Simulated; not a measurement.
## Twisted h-ZnO/Janus MoSSe double bilayer, 38.21° (70 atoms): cost and accuracy of settings

One fixed geometry of twisted h-ZnO/Janus MoSSe double bilayer, 38.21° (70 atoms) is solved on a ladder of settings.

Program: an electronic-structure code. Level of theory: Kohn-Sham DFT, PBE+D3(BJ), PAW (set soft_2), plane waves. Results are calculated unless marked as measured.

This is a report of a sequence of runs, with most program output left out.

## (1) The structure

The cell holds 70 atoms: 14 Zn, 14 O, 14 Mo, 14 S and 14 Se. Cell: a = 8.612 Å, b = 8.612 Å, c = 28.730 Å, α = 90.0°, β = 90.0°, γ = 120.0°. It derives from ZnO and MoSeS. h-ZnO (a = 3.29 Å) under Janus MoSSe (a = 3.22 Å), double bilayer, commensurate cell of 7 unit cells a layer, twist 38.21 deg, both strained to the mean lattice constant; facing planes 3.44, 3.47, 3.36 Å apart; 12 Å of vacuum; layers as built, displaced by a Gaussian of 0.01 Å. Regions: layer 1, 14 atoms (7 Zn and 7 O); layer 2, 14 atoms (7 Zn and 7 O); layer 3, 21 atoms (7 Mo, 7 S and 7 Se); layer 4, 21 atoms (7 Mo, 7 S and 7 Se). Vacuum lies along c.

Limits known from the start: The Brillouin zone is sampled at Γ only, in a cell whose shortest periodic width is 7 Å.

## (2) Plane-wave single point

This run is the reference for what follows, at a cutoff of 420 eV.

input.yaml

```yaml
crystal:
  lattice:
    - [8.6119, 0.0, 0.0]
    - [-4.30595, 7.45812, 0.0]
    - [0.0, 0.0, 28.73]
  atoms:
    - { symbol: Zn, position: [0.19026, 0.23847, 0.20933] }
    - { symbol: O, position: [0.23884, 0.0442, 0.20914] }
    - { symbol: Zn, position: [0.3319, 0.66525, 0.20936] }
    - { symbol: O, position: [0.37952, 0.47612, 0.20858] }
    - { symbol: Zn, position: [0.4754, 0.09629, 0.20909] }
    - { symbol: O, position: [0.52215, 0.90466, 0.20941] }
    - { symbol: Zn, position: [0.61976, 0.52413, 0.20928] }
    - { symbol: O, position: [0.66701, 0.33376, 0.20893] }
[... 58 atom lines left out ...]
    - { symbol: Se, position: [0.30272, 0.53864, 0.67876] }
    - { symbol: Mo, position: [0.3983, 0.01654, 0.73733] }
    - { symbol: S, position: [0.44606, 0.25264, 0.79096] }
    - { symbol: Se, position: [0.44557, 0.25289, 0.679] }
kpoints:
  mp_grid: { grid: [1, 1, 1] }
hamiltonian:
  xc: pbe
  dispersion: d3bj
scf:
  occupations: { method: fixed }
output:
  forces: true
  populations: intrinsic
  dos:
    method: { smearing: { sigma: 0.15 } }
    de: 0.1
    projected:
      site_lists:
        Mo: [Mo]
        O: [O]
        S: [S]
        Se: [Se]
        Zn: [Zn]
        layer_1: [0, 1, 2, 3, 4, 5, 6, 7, 8, 9, 10, 11, 12, 13]
        layer_2: [14, 15, 16, 17, 18, 19, 20, 21, 22, 23, 24, 25, 26, 27]
        layer_3: [28, 29, 30, 31, 32, 33, 34, 35, 36, 37, 38, 39, 40, 41, 42, 43, 44, 45, 46, 47, 48]
        layer_4: [49, 50, 51, 52, 53, 54, 55, 56, 57, 58, 59, 60, 61, 62, 63, 64, 65, 66, 67, 68, 69]
  eigenvalues: true
  write_density: true
  write_potential: true
  volumetric_format: npy
```

Command:

```console
> dft run input.yaml --threads 4 --pin off --max-ram 8192MiB --backend cpu --events-out ev --progress --plain --runs-dir out
```

Elapsed: 39 s, on 4 threads of Arm Neoverse V2, shared host; peak memory 2.7 GiB; 2.5 min of CPU time.

The program notes that the exchange-correlation potential is rough where the density is thin.

Numbers from this run:

| Property | Result |
| --- | --- |
| free energy | -213044.3347 eV |
| free energy per atom | -3043.4905 eV/atom |
| SCF cycles | 13 |
| r.m.s. force component | 0.1898 eV/Å |
| longest force | 0.7794 eV/Å |
| Fermi energy | 4.347 eV |
| gap (highest filled to lowest empty level) | 1.089 eV |

The r.m.s. force component of 0.19 eV/Å sets the scale for the differences below.

## (3) Isolated slab (cell lengthened by the program)

Periodic images along the normal couple through the vacuum; this run cuts them off.

Changes to input.yaml since step 2:

```diff
@@ -7,2 +7,3 @@
     [... the 70 atom lines of step 2 ...]
+  periodic: [true, true, false]
 kpoints:
@@ -16,5 +17,5 @@
   forces: true
-  populations: intrinsic
+  populations: true
   dos:
-    method: { smearing: { sigma: 0.15 } }
+    method: { smearing: { sigma: 0.1 } }
     de: 0.1
```

Run time: 2 min. Hardware: 4 threads; peak memory 4.8 GiB; 7.9 min of CPU time.

The program notes that it set the height of the cell itself.

Forces differ from the reference by 13 meV/Å r.m.s., 7.1 % of their size; the energy by +1.0 meV/atom and the gap by -0.33 eV. It took 3.1 times the reference's time (shared host, so rough).

The run gave:

```
free energy                                      : -213044.2621 eV
free energy per atom                             : -3043.4895 eV/atom
SCF cycles                                       : 25
r.m.s. force component                           : 0.1888 eV/Å
longest force                                    : 0.7759 eV/Å
Fermi energy                                     : -5.161 eV
gap (highest filled to lowest empty level) : 0.7575 eV
potential 4.5 Å over the upper face              : 5.939 eV
potential 4.5 Å under the lower face             : 4.383 eV
spilling of the projection                       : 0.0067
```

Length of the force by element:

```tsv
element	coordination	atoms	mean length of the force (eV/Å)	spread	least	most
Mo	all	14	0.433	0.137	0.213	0.686
O	all	14	0.297	0.199	0.0469	0.776
S	all	14	0.236	0.123	0.0308	0.469
Se	all	14	0.204	0.0879	0.062	0.346
Zn	all	14	0.268	0.0923	0.107	0.423
```

Löwdin charges by element (they lack the spilled electrons, 0.072 e an atom on average):

```tsv
element	coordination	atoms	mean charge (e)	spread	least	most
Mo	all	14	0.294	0.0038	0.286	0.299
O	all	14	-1.28	0.0044	-1.28	-1.27
S	all	14	-0.075	0.0069	-0.0893	-0.0638
Se	all	14	-0.0384	0.005	-0.0467	-0.0294
Zn	all	14	1.46	0.0071	1.45	1.47
```

By region:

```tsv
region	atoms	mean length of the force (eV/Å)
layer 1	14	0.29
layer 2	14	0.276
layer 3	21	0.304
layer 4	21	0.278
```

States in the cell by windows of 1 eV, zero at the Fermi level; the larger projections on atomic orbitals stand beside the total:

```tsv
from (eV)	to (eV)	total	Zn d	Mo d	layer 1	O p	S p	Se p
-18	-17	23.4	0.8	0.0	11.4	0.0	0.0	0.0
-17	-16	0.0	0.0	0.0	0.0	0.0	0.0	0.0
-16	-15	1.1	0.0	0.0	0.0	0.0	0.0	0.0
-15	-14	2.9	0.0	0.0	0.0	0.0	0.0	0.0
-14	-13	21.6	0.0	1.6	0.0	0.0	0.2	0.4
-13	-12	30.3	0.0	3.3	0.0	0.0	0.4	0.4
-12	-8	0.0	0.0	0.0	0.0	0.0	0.0	0.0
-8	-7	1.0	0.7	0.0	0.9	0.3	0.0	0.0
-7	-6	58.0	36.8	0.8	31.2	16.7	0.7	0.9
-6	-5	120.2	77.8	11.4	37.7	4.2	10.7	12.2
-5	-4	29.4	0.5	7.3	0.1	0.1	9.7	9.0
-4	-3	63.5	11.2	12.1	13.5	11.2	13.3	9.0
-3	-2	72.5	7.2	12.6	15.1	21.9	12.7	14.6
-2	-1	51.4	2.0	13.8	8.3	15.9	8.4	9.7
-1	0	23.0	2.3	9.5	3.9	5.6	3.1	2.0
0	1	4.6	0.0	1.6	1.2	0.1	0.4	0.4
1	2	38.6	0.0	24.1	0.4	0.2	4.8	6.1
2	3	46.1	0.0	25.0	0.3	0.0	9.3	8.0
3	4	18.7	0.0	8.1	0.0	0.1	3.8	4.7
4	5	34.1	0.2	4.3	7.7	2.8	2.1	2.2
```

With fixed occupations the program's Fermi level is the highest filled level.

Between -26 and -18 eV lie 5 more states.

The stored curve holds about 504 of the 756 electrons; the rest, give or take the few that broadening carries across the Fermi level, lie in deeper levels below its range.

The levels nearest the highest filled one (over half full), pooled over k-points and spins:

```tsv
level less the highest filled one (eV)	occupation
-0.646	2
-0.641	2
-0.635	2
-0.565	2
-0.533	2
0	2
0.757	0
1.05	0
1.07	0
1.08	0
1.09	0
1.12	0
```

Planar average of the electrostatic potential energy along the normal, with the Fermi level as zero, after a running mean with a triangular window 4 Å wide at its base:

```tsv
height (Å)	potential energy (eV)
0.0	4.38
1.6	4.38
3.3	4.24
4.9	-0.70
6.6	-3.06
8.2	-0.64
9.8	-3.50
11.5	0.57
13.1	-6.12
14.6	-11.11
16.3	-5.04
17.9	1.21
19.5	-4.52
21.2	-10.42
22.8	-4.47
24.5	4.14
26.1	5.92
27.8	5.94
29.4	5.94
31.0	5.94
32.7	5.94
34.3	5.94
36.0	5.94
37.6	5.94
39.2	5.94
40.9	5.93
42.5	5.46
44.0	4.61
45.7	4.38
47.3	4.38
48.9	4.38
50.6	4.38
52.2	4.38
53.9	4.38
55.5	4.38
57.2	4.38
```

## (4) Functional BLYP+D3(BJ)

BLYP pairs Becke exchange with LYP correlation, a common choice for molecules and liquids; it tends to underbind solids. Besides, the parameters of the dispersion term change with the functional.

This step: Kohn-Sham DFT, BLYP+D3(BJ), PAW (set soft_2), plane waves.

Changes to input.yaml since step 3:

```diff
@@ -7,3 +7,2 @@
     [... the 70 atom lines of step 2 ...]
-  periodic: [true, true, false]
 kpoints:
@@ -11,3 +10,3 @@
 hamiltonian:
-  xc: pbe
+  xc: blyp
   dispersion: d3bj
@@ -19,3 +18,3 @@
   dos:
-    method: { smearing: { sigma: 0.1 } }
+    method: { smearing: { sigma: 0.08 } }
     de: 0.1
@@ -33,4 +32 @@
   eigenvalues: true
-  write_density: true
-  write_potential: true
-  volumetric_format: npy
```

It took 37 s on 4 threads; peak memory 2.7 GiB; 2.4 min of CPU time.

Forces differ from the reference by 139 meV/Å r.m.s., 73 % of their size; the gap by -0.028 eV.

## (5) Functional r2SCAN+D3(BJ) (500 eV)

The meta-GGA r2SCAN uses the kinetic energy density as well as the density and its gradient. Besides, the parameters of the dispersion term change with the functional and the cutoff goes from 420 to 500 eV.

This step: Kohn-Sham DFT, r2SCAN+D3(BJ), PAW (set soft_2), plane waves.

Changes to input.yaml since step 4:

```diff
@@ -10,3 +10,3 @@
 hamiltonian:
-  xc: blyp
+  xc: r2scan
   dispersion: d3bj
@@ -18,3 +18,3 @@
   dos:
-    method: { smearing: { sigma: 0.08 } }
+    method: { smearing: { sigma: 0.15 } }
     de: 0.1
```

It took 1.7 min on 4 threads; peak memory 5.5 GiB.

Notices of the run: dispersion damping borrowed.

Forces differ from the reference by 69 meV/Å r.m.s., 36 % of their size; the gap by +0.20 eV. It took 1.7 min and 15 cycles; the reference's time can't be set against it, since the two runs asked for unlike analyses.

## (6) Dispersion D4

One dispersion term is swapped for another; the reference holds D3(BJ). Such a term doesn't depend on the density, so the levels stay.

This step: Kohn-Sham DFT, PBE+D4, PAW (set soft_2), plane waves.

Changes to input.yaml since step 5:

```diff
@@ -10,4 +10,4 @@
 hamiltonian:
-  xc: r2scan
-  dispersion: d3bj
+  xc: pbe
+  dispersion: d4
 scf:
```

Wall time 37 s (4 threads); peak memory 2.6 GiB.

Forces differ from the reference by 8.4 meV/Å r.m.s., 4.4 % of their size.

## (7) All settings compared

Each row is set against the plane-wave reference (Kohn-Sham DFT, PBE+D3(BJ), PAW (set soft_2), plane waves; r.m.s. force component 0.190 eV/Å). Energies are set beside the reference only for runs with its functional, potentials and electron count. Times are for 4 threads of Arm Neoverse V2, shared host. The reference's time includes grids, which some other runs skip.

```tsv
run	Δ force, r.m.s. (meV/Å)	share of r.m.s. force (%)	Δ energy (meV/atom)	Δ gap (eV)	cycles	time	host memory (GiB)
reference	-	-	-	-	13	39 s	2.7
isolated slab (cell lengthened by the program)	13.4	7.06	1.04	-0.332	25	2 min	4.8
functional BLYP+D3(BJ)	139	73.1	-	-0.028	14	37 s	2.7
functional r2SCAN+D3(BJ) (500 eV)	68.5	36.1	-	0.202	15	1.7 min	5.5
dispersion D4	8.40	4.43	-	0	13	37 s	2.6
```

## (8) The reference in detail

With the settings judged, the reference run is read for its physics.

Length of the force by element:

```tsv
element	coordination	atoms	mean length of the force (eV/Å)	spread	least	most
Mo	all	14	0.435	0.137	0.220	0.696
O	all	14	0.305	0.195	0.0771	0.779
S	all	14	0.238	0.123	0.0272	0.474
Se	all	14	0.205	0.0896	0.0653	0.351
Zn	all	14	0.265	0.0927	0.102	0.430
```

Intrinsic-atomic-orbital charges by element:

```tsv
element	coordination	atoms	mean charge (e)	spread	least	most
Mo	all	14	0.221	0.0037	0.213	0.226
O	all	14	-1.44	0.0053	-1.44	-1.43
S	all	14	-0.135	0.0067	-0.147	-0.121
Se	all	14	-0.0867	0.005	-0.0949	-0.0777
Zn	all	14	1.44	0.0071	1.43	1.45
```

By region:

```tsv
region	atoms	mean length of the force (eV/Å)	net charge (e)
layer 1	14	0.287	0.02
layer 2	14	0.284	-0.01
layer 3	21	0.306	-0.02
layer 4	21	0.28	0.01
```

Density of states as counts of states in windows of 1 eV (from the Fermi level), total and the larger projections:

```tsv
from (eV)	to (eV)	total	Zn d	Mo d	layer 1	S p	O p	Se p
-10	-7	0.0	0.0	0.0	0.0	0.0	0.0	0.0
-7	-6	34.2	19.1	0.6	16.0	0.6	11.4	0.6
-6	-5	122.0	80.6	9.6	44.5	9.0	9.5	10.1
-5	-4	49.6	15.9	8.4	9.4	10.9	0.3	10.6
-4	-3	63.8	11.3	12.6	12.6	13.8	10.2	9.2
-3	-2	66.0	6.6	11.2	12.7	12.4	18.8	13.8
-2	-1	60.2	2.6	15.5	11.6	9.0	20.2	10.9
-1	0	22.9	2.3	9.5	3.9	3.0	5.6	2.0
0	1	1.7	0.0	0.8	0.2	0.3	0.0	0.2
1	2	38.0	0.0	24.0	0.9	3.9	0.2	6.1
2	3	48.2	0.0	25.2	0.8	10.0	0.1	8.0
3	4	20.5	0.0	9.2	0.0	4.3	0.1	5.1
4	5	22.8	0.2	4.0	5.1	1.9	2.1	2.0
```

With fixed occupations the program's Fermi level is the highest filled level; weight inside the gap is the broadening of levels at its edges.

Between -26 and -10 eV lie 84 more states.

The stored curve holds about 504 of the 756 electrons; the rest, give or take the few that broadening carries across the Fermi level, lie in deeper levels below its range.

The levels nearest the highest filled one (over half full), pooled over k-points and spins:

```tsv
level less the highest filled one (eV)	occupation
-0.545	2
-0.319	2
-0.288	2
-0.266	2
-0.261	2
0	2
1.09	0
1.18	0
1.19	0
1.20	0
1.22	0
1.24	0
```

Planar average of the electrostatic potential energy along the normal, with the Fermi level as zero, after a running mean with a triangular window 4 Å wide at its base:

```tsv
height (Å)	potential energy (eV)
0.0	5.34
0.9	5.24
1.6	5.15
2.4	5.04
3.3	4.78
4.0	3.48
4.9	-0.09
5.7	-3.35
6.5	-2.90
7.3	-0.27
8.2	-0.44
9.0	-3.15
9.8	-3.31
10.6	-0.61
11.5	0.58
12.2	-1.34
13.1	-5.67
13.9	-9.38
14.7	-10.85
15.5	-8.79
16.4	-4.25
17.1	-0.37
18.0	1.10
18.8	-0.92
19.5	-4.47
20.4	-8.37
21.3	-10.32
22.1	-8.19
22.8	-4.44
23.7	0.83
24.6	4.19
25.3	5.44
26.1	5.62
27.0	5.54
27.7	5.46
28.6	5.36
```

Electrostatic potential energy in the cb plane at fractional x = 0.093, with atoms of O and Zn and Mo and S and Se within 0.2 Å of it. With pseudopotentials it is smooth inside the atoms' cores, unlike the true potential.

Values in eV, 12 rows by 16 columns, each cell a mean:
```
 10  10   9   9   9   4   2   8   8   4   7   8  -1  -4  -7  -2
 10  10   9   9   8 -13 -21   6   8   7   8   8   3   2   4   4
 10  10   9   9   8 -10 -17   6   8   7   8   8   7   6   4   6
 10  10   9   9   9   1  -4   9   3 -17   1   8   0  -1   3   2
 10  10   9   9  10 -10 -19   9  -3 -30  -8   6 -10 -11   3 -12
 10  10   9   9   9   4   1   9   5 -13   3   7 -10 -11   2 -12
 10  10   9   9   9   8   8   9   9 -14   7   9   2  -2 -20 -10
 10  10   9   9   9   8   8   9   9 -16   7   9   8  -2 -31 -20
 10  10   9   9   9   5   3   8   8   4   7   8   6   1 -22 -10
 10  10   9   9   8  -3  -9   7   8   5   7   8   5   4   3   5
 10  10   9   9   8   3   1   8   9   6   9   9   7   5   1   4
 10  10   9   9   9   8   8   9   8   0   8   9   5   2 -13  -3
```
Columns run along c (16.0 Å, from fractional 0.00 to 0.56 of the cell; values clipped at the 3rd and 97th percentile), rows up along b (8.6 Å). Atoms in or near the plane, at fractional coordinates: O at (0.21, 0.62), Zn at (0.33, 0.62), Mo at (0.51, 0.35), Se at (0.45, 0.58).

(Continued in part 2 of 2.)

[Logs are printed without paths, hosts, clocks, repeated set-up lines and the standing remarks that a program may print on its own settings, such as how far it seeks lower states.]

[Hosts, paths, dates, database ids (printed as entryN), source tags and the programs' standing remarks are cut or masked in the printed files.]
